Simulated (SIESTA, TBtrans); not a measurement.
# Green-function transport: 5 atomic layers of GaAs(001), As-terminated, between Au(100) leads (relaxed at zero bias, lead layers held), part 2 of 3

A study of how the conductance of 5 atomic layers of GaAs(001), As-terminated, between Au(100) leads (relaxed at zero bias, lead layers held) changes with the level of theory. The current runs along the third cell vector; the first and last atoms are layers of the leads.

SIESTA 5.4.2 and TBtrans 5.4.2; PBE, numerical atomic orbitals (DZP), PseudoDojo norm-conserving files converted to PSML; other levels are named step by step (the session's first sound run).

So far. Step 2 (Relaxing the channel): The path lists 7 of the run's 8 geometries; the energy of the last one is missing from the table. From the first geometry to the last the energy changes by -0.380 eV.

## 3. Bulk run of the lead

This step: PBE, numerical atomic orbitals (DZP), PseudoDojo norm-conserving files converted to PSML; periodic bulk run (SIESTA 5.4.2).

System of this step: principal layer of the lead. The cell holds 8 atoms: 8 Au. Its edges and angles: a = 4.170 Å, b = 4.170 Å, c = 8.340 Å, α = 90.0°, β = 90.0°, γ = 90.0°. The structure's axis is c.

The half-infinite leads enter through self-energies, which come from the Hamiltonian of one bulk principal layer. This run also gives the lead's Fermi level, to which the junction is matched.

File ELEC.fdf:

```
SystemLabel ELEC
NumberOfAtoms 8
NumberOfSpecies 3
%block ChemicalSpeciesLabel
  1 79 Au
  2 33 As
  3 31 Ga
%endblock ChemicalSpeciesLabel
LatticeConstant 1.0 Ang
%block LatticeVectors
  4.170000 0.000000 0.000000
  0.000000 4.170000 0.000000
  0.000000 0.000000 8.340000
%endblock LatticeVectors
AtomicCoordinatesFormat Ang
%block AtomicCoordinatesAndAtomicSpecies
  0.000000 0.000000 1.042500 1
  2.085000 2.085000 1.042500 1
  2.085000 0.000000 3.127500 1
  0.000000 2.085000 3.127500 1
  0.000000 0.000000 5.212500 1
  2.085000 2.085000 5.212500 1
  2.085000 0.000000 7.297500 1
  0.000000 2.085000 7.297500 1
%endblock AtomicCoordinatesAndAtomicSpecies
XC.Functional GGA
XC.Authors PBE
PAO.BasisSize DZP
PAO.EnergyShift 0.01 Ry
PAO.SplitNorm 0.15
Mesh.Cutoff 300 Ry
ElectronicTemperature 300 K
Spin non-polarized
MaxSCFIterations 200
SCF.MustConverge true
SCF.DM.Tolerance 0.0001
SCF.H.Tolerance 0.001 eV
SCF.Mixer.Method Pulay
SCF.Mixer.Weight 0.05
SCF.Mixer.History 10
WriteMullikenPop 1
%block kgrid.MonkhorstPack
  6 0 0 0.0
  0 6 0 0.0
  0 0 12 0.0
%endblock kgrid.MonkhorstPack
Diag.ParallelOverK true
TS.HS.Save true
TS.DE.Save true
```

The run is started by

```sh
$ OMP_NUM_THREADS=1 mpirun -n 4 siesta ELEC.fdf > periodic.lead.out
```

The program printed:

```text
[set-up: chosen lines alone; mixer, timer, moment and ruler lines and repeats of a warning are left out throughout]
                           *  WELCOME TO SIESTA  *
reinit: Reading from file ELEC.fdf
reinit: System Label: ELEC
Semicore shell(s) with  8 electrons included in the valence for Au
Semicore shell(s) with 10 electrons included in the valence for As
Semicore shell(s) with 10 electrons included in the valence for Ga
%block PAO.Basis                 # Define Basis set
# WARNING: This information might be incomplete!
Au                    5                    # Species label, number of l-shells
 n=5   0   1                         # n, l, Nzeta
   2.437
   1.000
 n=6   0   2                         # n, l, Nzeta
   6.130      4.444
   1.000      1.000
 n=5   1   1                         # n, l, Nzeta
   2.867
   1.000
 n=6   1   1                         # n, l, Nzeta
   6.130
   1.000
 n=5   2   2                         # n, l, Nzeta
   4.668      3.122
   1.000      1.000
As                    4                    # Species label, number of l-shells
 n=4   0   2                         # n, l, Nzeta
   4.878      3.442
   1.000      1.000
 n=4   1   2                         # n, l, Nzeta
   6.330      4.543
   1.000      1.000
 n=3   2   1                         # n, l, Nzeta
   2.547
   1.000
 n=4   2   1                         # n, l, Nzeta
   6.330
   1.000
Ga                    4                    # Species label, number of l-shells
 n=4   0   2                         # n, l, Nzeta
   5.761      4.135
   1.000      1.000
 n=4   1   2                         # n, l, Nzeta
   7.969      5.866
   1.000      1.000
 n=3   2   1                         # n, l, Nzeta
   3.094
   1.000
 n=4   2   1                         # n, l, Nzeta
   7.969
   1.000
%endblock PAO.Basis
siesta: System type = bulk
initatomlists: Number of atoms, orbitals, and projectors:      8   152   200
redata: Spin configuration                          = none
redata: Mesh Cutoff                                 =   300.0000 Ry
redata: Max. number of SCF Iter                     =      200
Total number of electrons:   152.000000
siesta: k-grid: Number of k-points = 240
Attempting to read DM from file... Failed...
InitMesh: MESH = 48 x 48 x 90 = 207360
InitMesh: Mesh cutoff (required, used) =   300.000   321.851 Ry
[...]
iscf     Eharris(eV)        E_KS(eV)     FreeEng(eV)     dDmax    Ef(eV) dHmax(eV)
   scf:    1   -32185.910798   -32225.055074   -32225.065596  1.796731  0.693016 11.990292
   scf:    2   -32236.641173   -32230.953244   -32230.963551  0.103014  0.419524 10.613905
   scf:    3   -32260.927681   -32251.847213   -32251.854933  0.662901 -1.443272  0.136670
   scf:    4   -32251.781225   -32251.820534   -32251.828362  0.018868 -1.514937  0.263518
   scf:    5   -32251.868657   -32251.850413   -32251.858054  0.016492 -1.559256  0.049754
   scf:    6   -32251.846700   -32251.849534   -32251.857133  0.007368 -1.545263  0.079564
   scf:    7   -32251.851424   -32251.850924   -32251.858540  0.005021 -1.556453  0.006072
   scf:    8   -32251.850931   -32251.850928   -32251.858544  0.000086 -1.556121  0.004432
   scf:    9   -32251.850934   -32251.850932   -32251.858548  0.000234 -1.555548  0.000206
mix: Pulay -- inversion failed, > SVD [rank/size] 4 / 8
   scf:   10   -32251.850932   -32251.850932   -32251.858548  0.000015 -1.555529  0.000039
SCF Convergence by DM+H criterion
max |DM_out - DM_in|         :     0.0000152629
max |H_out - H_in|      (eV) :     0.0000392254
SCF cycle converged after 10 iterations
[...]
siesta: E_KS(eV) =           -32251.8509
[...]
Max    0.027534    constrained
[...]
siesta: Final energy (eV):
siesta:  Band Struct. =   -5007.517998
siesta:       Kinetic =    9241.663714
siesta:       Hartree =    5919.499755
siesta:         Edftu =       0.000000
siesta:       Eso     =       0.000000
siesta:    Ext. field =       0.000000
siesta:         Exch. =   -5336.336540
siesta:         Corr. =    -329.981033
siesta:     Bulk bias =       0.000000
siesta:   Exch.-corr. =   -5666.317573
siesta:  Ion-electron =  -22022.383013
siesta:       Ion-ion =  -19724.313815
siesta:       Ekinion =       0.000000
siesta: D3 dispersion =       0.000000
siesta:         Total =  -32251.850932
siesta:         Fermi =      -1.555529
[...]
WARNING: BASIS_ENTHALPY and BASIS_HARRIS_ENTHALPY files are deprecated. They will be removed in future releases.
[...]
Mulliken Atomic Populations:
Atom #   charge [q] valence [e]  Species
     1    -0.000000   19.000000  Au
     2    -0.000000   19.000000  Au
     3    -0.000000   19.000000  Au
     4    -0.000000   19.000000  Au
     5     0.000000   19.000000  Au
     6     0.000000   19.000000  Au
     7     0.000000   19.000000  Au
     8     0.000000   19.000000  Au
--------------------
 Total     0.000000
[...]
Job completed
Job completed
```

It took 16 s on 4 MPI ranks of Arm Neoverse V2, shared host; peak memory 0.79 GiB.

This step gave:

```
free energy                                    : -32251.8585 eV
Fermi energy                                   : -1.556 eV
orbitals                                       : 152
largest coupling past the next principal layer : 0 eV
```

SIESTA lists orbital radii in bohr. The longest on the lead's atoms, 6.13 bohr, is 3.24 Å, so two such orbitals overlap up to 6.49 Å; the nearest atoms of layers two apart are 10.63 Å apart. The projectors of the pseudopotentials let the Hamiltonian reach a little farther than the overlap.

The open system couples each principal layer to its neighbours alone. The stored Hamiltonian has no element past the next layer.

## 4. Self-consistent junction, 0 V, case PBE, DZP, periodic

This step: PBE, numerical atomic orbitals (DZP), PseudoDojo norm-conserving files converted to PSML; periodic run of the junction (SIESTA 5.4.2).

System of this step: 5 atomic layers of GaAs(001), As-terminated, between Au(100) leads as built, then relaxed. The cell holds 31 atoms: 26 Au, 3 As and 2 Ga. Its edges and angles: a = 4.170 Å, b = 4.170 Å, c = 33.843 Å, α = 90.0°, β = 90.0°, γ = 90.0°. Regions: left electrode layer, 8 atoms (8 Au); scattering region, 15 atoms (10 Au, 3 As and 2 Ga); right electrode layer, 8 atoms (8 Au). The structure's axis is c.

The junction runs as a periodic cell, and its Hamiltonian is saved for the transmission.

File DEV.fdf:

```
SystemLabel DEV
NumberOfAtoms 31
NumberOfSpecies 3
%block ChemicalSpeciesLabel
  1 79 Au
  2 33 As
  3 31 Ga
%endblock ChemicalSpeciesLabel
LatticeConstant 1.0 Ang
%block LatticeVectors
  4.170000 0.000000 0.000000
  0.000000 4.170000 0.000000
  0.000000 0.000000 33.843498
%endblock LatticeVectors
AtomicCoordinatesFormat Ang
%block AtomicCoordinatesAndAtomicSpecies
  0.000000 0.000000 1.042500 1
  2.085000 2.085000 1.042500 1
  2.085000 0.000000 3.127500 1
  0.000000 2.085000 3.127500 1
  0.000000 0.000000 5.212500 1
  2.085000 2.085000 5.212500 1
  2.085000 0.000000 7.297500 1
  0.000000 2.085000 7.297500 1
  0.000000 -0.000000 9.326608 1
  2.085000 2.085000 9.318422 1
  2.085000 0.000000 11.233448 1
  -0.000000 2.085000 11.528493 1
  -0.000000 0.000000 13.131986 2
  2.085000 -0.000000 14.526951 3
  2.085000 2.085000 15.884419 2
  0.000000 2.085000 17.236448 3
  0.000000 -0.000000 18.624215 2
  2.085000 -0.000000 20.227035 1
  0.000000 2.085000 20.523645 1
  -0.000000 0.000000 22.452719 1
  2.085000 2.085000 22.467925 1
  2.085000 0.000000 24.504278 1
  0.000000 2.085000 24.506622 1
  0.000000 0.000000 26.545998 1
  2.085000 2.085000 26.545998 1
  2.085000 0.000000 28.630998 1
  0.000000 2.085000 28.630998 1
  0.000000 0.000000 30.715998 1
  2.085000 2.085000 30.715998 1
  2.085000 0.000000 32.800998 1
  0.000000 2.085000 32.800998 1
%endblock AtomicCoordinatesAndAtomicSpecies
XC.Functional GGA
XC.Authors PBE
PAO.BasisSize DZP
PAO.EnergyShift 0.01 Ry
PAO.SplitNorm 0.15
Mesh.Cutoff 300 Ry
ElectronicTemperature 300 K
Spin non-polarized
MaxSCFIterations 200
SCF.MustConverge true
SCF.DM.Tolerance 0.0001
SCF.H.Tolerance 0.001 eV
SCF.Mixer.Method Pulay
SCF.Mixer.Weight 0.05
SCF.Mixer.History 10
WriteMullikenPop 1
%block kgrid.MonkhorstPack
  6 0 0 0.0
  0 6 0 0.0
  0 0 2 0.0
%endblock kgrid.MonkhorstPack
%block TS.Elecs
  Left
  Right
%endblock TS.Elecs
%block TS.Elec.Left
  HS ELEC.TSHS
  DM-init bulk
  chemical-potential Left
  semi-inf-direction -A3
  electrode-position 1
  bulk true
  Eta 0.0001 eV
  Out-of-core true
  tbt.Out-of-core false
%endblock TS.Elec.Left
%block TS.Elec.Right
  HS ELEC.TSHS
  DM-init bulk
  chemical-potential Right
  semi-inf-direction +A3
  electrode-position end -1
  bulk true
  Eta 0.0001 eV
  Out-of-core true
  tbt.Out-of-core false
%endblock TS.Elec.Right
%block TS.ChemPots
  Left
  Right
%endblock TS.ChemPots
%block TS.ChemPot.Left
  mu V/2
  contour.eq
    begin
      C-Left
      T-Left
    end
%endblock TS.ChemPot.Left
%block TS.Contour.C-Left
  part circle
  from -130.0 eV + V/2 to -10 kT + V/2
  points 40
  method g-legendre
%endblock TS.Contour.C-Left
%block TS.Contour.T-Left
  part tail
  from prev to inf
  points 10
  method g-fermi
%endblock TS.Contour.T-Left
%block TS.ChemPot.Right
  mu -V/2
  contour.eq
    begin
      C-Right
      T-Right
    end
%endblock TS.ChemPot.Right
%block TS.Contour.C-Right
  part circle
  from -130.0 eV - V/2 to -10 kT - V/2
  points 40
  method g-legendre
%endblock TS.Contour.C-Right
%block TS.Contour.T-Right
  part tail
  from prev to inf
  points 10
  method g-fermi
%endblock TS.Contour.T-Right
TS.Elecs.Neglect.Principal true
TS.Contours.Eq.Pole 2.5 eV
%block TS.Contours.nEq
  neq
%endblock TS.Contours.nEq
%block TS.Contour.nEq.neq
  part line
  from -|V|/2 - 5 kT to |V|/2 + 5 kT
  delta 0.02 eV
  method mid-rule
%endblock TS.Contour.nEq.neq
Diag.ParallelOverK true
SaveElectrostaticPotential true
DM.UseSaveDM true
SolutionMethod diagon
TS.HS.Save true
```

The run is started by

```sh
$ OMP_NUM_THREADS=1 mpirun -n 4 siesta DEV.fdf > periodic.scf0.out
```

The program printed:

```text
[set-up: chosen lines alone; mixer, timer, moment and ruler lines and repeats of a warning are left out throughout]
                           *  WELCOME TO SIESTA  *
reinit: Reading from file DEV.fdf
reinit: System Label: DEV
Semicore shell(s) with  8 electrons included in the valence for Au
Semicore shell(s) with 10 electrons included in the valence for As
Semicore shell(s) with 10 electrons included in the valence for Ga
# WARNING: This information might be incomplete!
siesta: System type = bulk
initatomlists: Number of atoms, orbitals, and projectors:     31   584   740
redata: Spin configuration                          = none
redata: Mesh Cutoff                                 =   300.0000 Ry
redata: Max. number of SCF Iter                     =      200
Total number of electrons:   565.000000
siesta: k-grid: Number of k-points = 46
Attempting to read DM from file... Failed...
InitMesh: MESH = 48 x 48 x 360 = 829440
InitMesh: Mesh cutoff (required, used) =   300.000   312.721 Ry
[...]
iscf     Eharris(eV)        E_KS(eV)     FreeEng(eV)     dDmax    Ef(eV) dHmax(eV)
   scf:    1  -115533.596632  -116923.575323  -116923.596763  1.738492  0.046428170.001168
   scf:    2   -78253.237151  -105849.898564  -105849.940128  8.453879  0.848788618.728660
   scf:    3  -116328.124763  -117515.276221  -117515.299810  8.627500 -0.371353 58.555976
   scf:    4  -117596.567522  -117574.753544  -117574.784454  0.254498 -0.490249 21.030569
   scf:    5  -117566.513444  -117578.646254  -117578.671953  0.138881 -0.629556 27.607784
   scf:    6  -117605.528691  -117596.670053  -117596.699644  0.108861 -0.765680  8.305116
   scf:    7  -117643.369860  -117627.900440  -117627.919143  0.418814 -1.607820 13.424905
   scf:    8  -117634.534715  -117632.768541  -117632.790998  0.134421 -1.805033  2.949743
   scf:    9  -117631.842093  -117632.636561  -117632.660568  0.054229 -1.878731  4.224458
   scf:   10  -117633.151642  -117633.122443  -117633.144109  0.042930 -1.894832  0.998652
   scf:   11  -117632.998855  -117633.092450  -117633.113361  0.008752 -1.900267  2.230190
   scf:   12  -117633.174482  -117633.143320  -117633.164933  0.013875 -1.922351  1.192396
   scf:   13  -117633.157636  -117633.166487  -117633.188887  0.008036 -1.931313  0.230248
   scf:   14  -117633.157562  -117633.167336  -117633.189580  0.008811 -1.941615  0.644844
   scf:   15  -117633.176200  -117633.172797  -117633.195280  0.003534 -1.948053  0.317713
   scf:   16  -117633.175315  -117633.174557  -117633.197173  0.003377 -1.953977  0.042682
   scf:   17  -117633.174666  -117633.174618  -117633.197241  0.000571 -1.955281  0.032455
   scf:   18  -117633.174962  -117633.174817  -117633.197422  0.001351 -1.957396  0.019152
   scf:   19  -117633.174870  -117633.174848  -117633.197454  0.000609 -1.957910  0.014871
   scf:   20  -117633.174969  -117633.174912  -117633.197496  0.000848 -1.958756  0.006746
   scf:   21  -117633.174964  -117633.174939  -117633.197511  0.000703 -1.959641  0.006111
   scf:   22  -117633.174948  -117633.174944  -117633.197512  0.000174 -1.959811  0.005571
   scf:   23  -117633.174946  -117633.174945  -117633.197513  0.000096 -1.959881  0.003944
   scf:   24  -117633.174944  -117633.174945  -117633.197514  0.000104 -1.960043  0.003518
   scf:   25  -117633.174941  -117633.174943  -117633.197514  0.000050 -1.960160  0.001925
   scf:   26  -117633.174941  -117633.174942  -117633.197515  0.000016 -1.960209  0.001640
   scf:   27  -117633.174940  -117633.174941  -117633.197515  0.000022 -1.960228  0.001002
   scf:   28  -117633.174940  -117633.174940  -117633.197515  0.000018 -1.960239  0.000449
SCF Convergence by DM+H criterion
max |DM_out - DM_in|         :     0.0000184918
max |H_out - H_in|      (eV) :     0.0004489197
SCF cycle converged after 28 iterations
[...]
siesta: E_KS(eV) =          -117633.1749
[...]
Max    0.296067    constrained
[...]
siesta: Final energy (eV):
siesta:  Band Struct. =  -18126.843387
siesta:       Kinetic =   39694.111306
siesta:       Hartree =   52334.803887
siesta:         Edftu =       0.000000
siesta:       Eso     =       0.000000
siesta:    Ext. field =       0.000000
siesta:         Exch. =  -20267.153795
siesta:         Corr. =   -1231.653763
siesta:     Bulk bias =       0.000000
siesta:   Exch.-corr. =  -21498.807558
siesta:  Ion-electron = -147227.830823
siesta:       Ion-ion =  -40935.451753
siesta:       Ekinion =       0.000000
siesta: D3 dispersion =       0.000000
siesta:         Total = -117633.174940
siesta:         Fermi =      -1.960239
siesta: Atomic forces (eV/Ang):
siesta:      1   -0.000000    0.000000   -0.002859
siesta:      2    0.000000    0.000000   -0.016506
siesta:      3    0.000000    0.000000   -0.012122
siesta:      4   -0.000000    0.000000   -0.004625
siesta:      5   -0.000000    0.000000    0.055189
siesta:      6    0.000000    0.000000   -0.037666
siesta:      7    0.000000    0.000000   -0.296067
siesta:      8    0.000000    0.000000   -0.295926
siesta:      9   -0.000000    0.000000    0.005774
siesta:     10   -0.000000    0.000000   -0.076989
siesta:     11    0.000000    0.000000    0.049648
siesta:     12   -0.000000    0.000000   -0.044960
siesta:     13    0.000000   -0.000000   -0.195797
siesta:     14   -0.000000    0.000000   -0.057349
siesta:     15   -0.000000    0.000000   -0.027535
siesta:     16   -0.000000    0.000000    0.047874
siesta:     17    0.000000   -0.000000    0.241236
siesta:     18    0.000000    0.000000    0.104542
siesta:     19    0.000000    0.000000    0.094858
siesta:     20    0.000000    0.000000   -0.005213
siesta:     21    0.000000   -0.000000    0.029693
siesta:     22    0.000000   -0.000000    0.006619
siesta:     23    0.000000   -0.000000    0.004193
siesta:     24   -0.000000   -0.000000    0.145528
siesta:     25    0.000000   -0.000000    0.238523
siesta:     26    0.000000    0.000000   -0.000836
siesta:     27   -0.000000    0.000000    0.005428
siesta:     28    0.000000   -0.000000   -0.001071
siesta:     29    0.000000   -0.000000    0.014100
siesta:     30    0.000000    0.000000    0.008958
siesta:     31    0.000000   -0.000000    0.000988
siesta: ----------------------------------------
siesta:    Tot   -0.000000    0.000000   -0.022367
[...]
WARNING: BASIS_ENTHALPY and BASIS_HARRIS_ENTHALPY files are deprecated. They will be removed in future releases.
[...]
Mulliken Atomic Populations:
Atom #   charge [q] valence [e]  Species
     1    -0.001564   19.001564  Au
     2    -0.000146   19.000146  Au
     3     0.000218   18.999782  Au
     4    -0.000420   19.000420  Au
     5     0.005640   18.994360  Au
     6     0.005924   18.994076  Au
     7    -0.001930   19.001930  Au
     8    -0.007709   19.007709  Au
     9     0.008904   18.991096  Au
    10    -0.009762   19.009762  Au
    11     0.025423   18.974577  Au
    12     0.175924   18.824076  Au
    13     0.108147   14.891853  As
    14    -0.619396   13.619396  Ga
    15     0.620789   14.379211  As
    16    -0.625182   13.625182  Ga
    17     0.107494   14.892506  As
    18     0.176635   18.823365  Au
    19     0.024666   18.975334  Au
    20     0.014835   18.985165  Au
    21    -0.002321   19.002321  Au
    22    -0.011368   19.011368  Au
    23    -0.005078   19.005078  Au
    24     0.002350   18.997650  Au
    25     0.002766   18.997234  Au
    26     0.001808   18.998192  Au
    27     0.002466   18.997534  Au
    28    -0.001407   19.001407  Au
    29    -0.000210   19.000210  Au
    30     0.001264   18.998736  Au
    31     0.001241   18.998759  Au
--------------------
 Total    -0.000000
[...]
Job completed
Job completed
```

The job ended after 5.3 min (4 MPI ranks; peak memory 1.3 GiB).

This step gave:

| Item | Value |
| --- | --- |
| free energy | -117633.1975 eV |
| Fermi energy | -1.960 eV |
| orbitals | 584 |
| lead step | -0.01712 eV |

This run is periodic; the leads' self-energies come in only at the next step. Counted from each run's Fermi level, the end layer's on-site energies lie 0.017 eV from those of the bulk electrode, a small step on average.

(Part 2 of 3 ends here.)

[Logs are printed without paths, hosts, clocks, repeated set-up lines and the standing remarks that a program may print on its own settings, such as how far it seeks lower states.]

[Hosts, paths, dates, database ids (printed as entryN), source tags and the programs' standing remarks are cut or masked in the printed files.]

[The hand estimate by Mott's formula is printed only where it lies within 25 % of the full integral.]
